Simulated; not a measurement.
# bismuthene bilayer, AA': gap against applied field, fitted and tested on a withheld row

System: bismuthene bilayer, AA', 4 Bi in the cell. Cell as run: a = 4.207, b = 4.207, c = 25.168 Å, angles 90.0, 90.0, 120.0°, 4 atoms. From the study “Bismuthene bilayer (AA') in a perpendicular field”.

Method: plane-wave DFT, PBEsol-D3(BJ), built-in PAW (set soft_1); response to a field along the normal, atoms held; PAW set soft_1. The program's warnings: xc potential rough in thin density. Semilocal functionals give gaps that are too small, and excitons are not included. The field series itself is without spin-orbit coupling.

The smaller of the gaps on the path and on the k-mesh, counted as 0 under 0.03 eV.

Computed values, one withheld:

| applied field (V/Å) | gap (eV) |
| --- | --- |
| -0.3 | 0.1969 |
| -0.1 | 0.2219 |
| 0 | 0.2255 |
| 0.1 | ? |
| 0.5 | 0.1579 |

Choose a law, fit it, and give the withheld gap (applied field = 0.1 V/Å).

**Law.** A field shifts band edges to first order where they sit on different layers and to second order through mixing, so the gap is fitted as a parabola in the field. In symbols, E_g = c0 + c1 F + c2 F², with gap in eV.

**Fit.** Least squares on 4 rows gives c0 = 0.22558, c1 = 0.008934 and c2 = -0.288607.

| applied field (V/Å) | computed | fit | computed − fit |
| --- | --- | --- | --- |
| -0.3 | 0.1969 | 0.19693 | -0.00003 |
| -0.1 | 0.2219 | 0.22180 | 0.00010 |
| 0 | 0.2255 | 0.22558 | -0.00008 |
| 0.5 | 0.1579 | 0.15790 | 0.00000 |

The linear term is 0.00893 eV per V/Å and the quadratic one -0.289 eV per (V/Å)².

**Prediction.** At applied field = 0.1 V/Å the law predicts 0.22359 eV. The computed value is 0.2219 eV, 0.00169 below the prediction (0.8 % of it). The row lies between fitted rows, so this is an interpolation.

So the prediction fails: the law follows the fitted rows but not this one.

Measured cost of this study's runs, whether or not they are used above (PBEsol-D3(BJ), Bi, 4 atoms, k-mesh 12×12×1, cutoff 420 eV), all on 4 threads of Arm Neoverse V2, shared host:

| run | runs | wall time |
| --- | --- | --- |
| SCF, bands and DOS | 2 | 18 to 19 s each |
| SCF and bands | 3 | 13 to 14 s each |

[Hosts, paths, dates, database ids (printed as entryN), source tags and the programs' standing remarks are cut or masked in the printed files.]

[Maps of the electrostatic potential energy from the program leave out the sawtooth potential of an applied field or a dipole correction, so their vacuum need not be flat; planar profiles and work functions include it.]
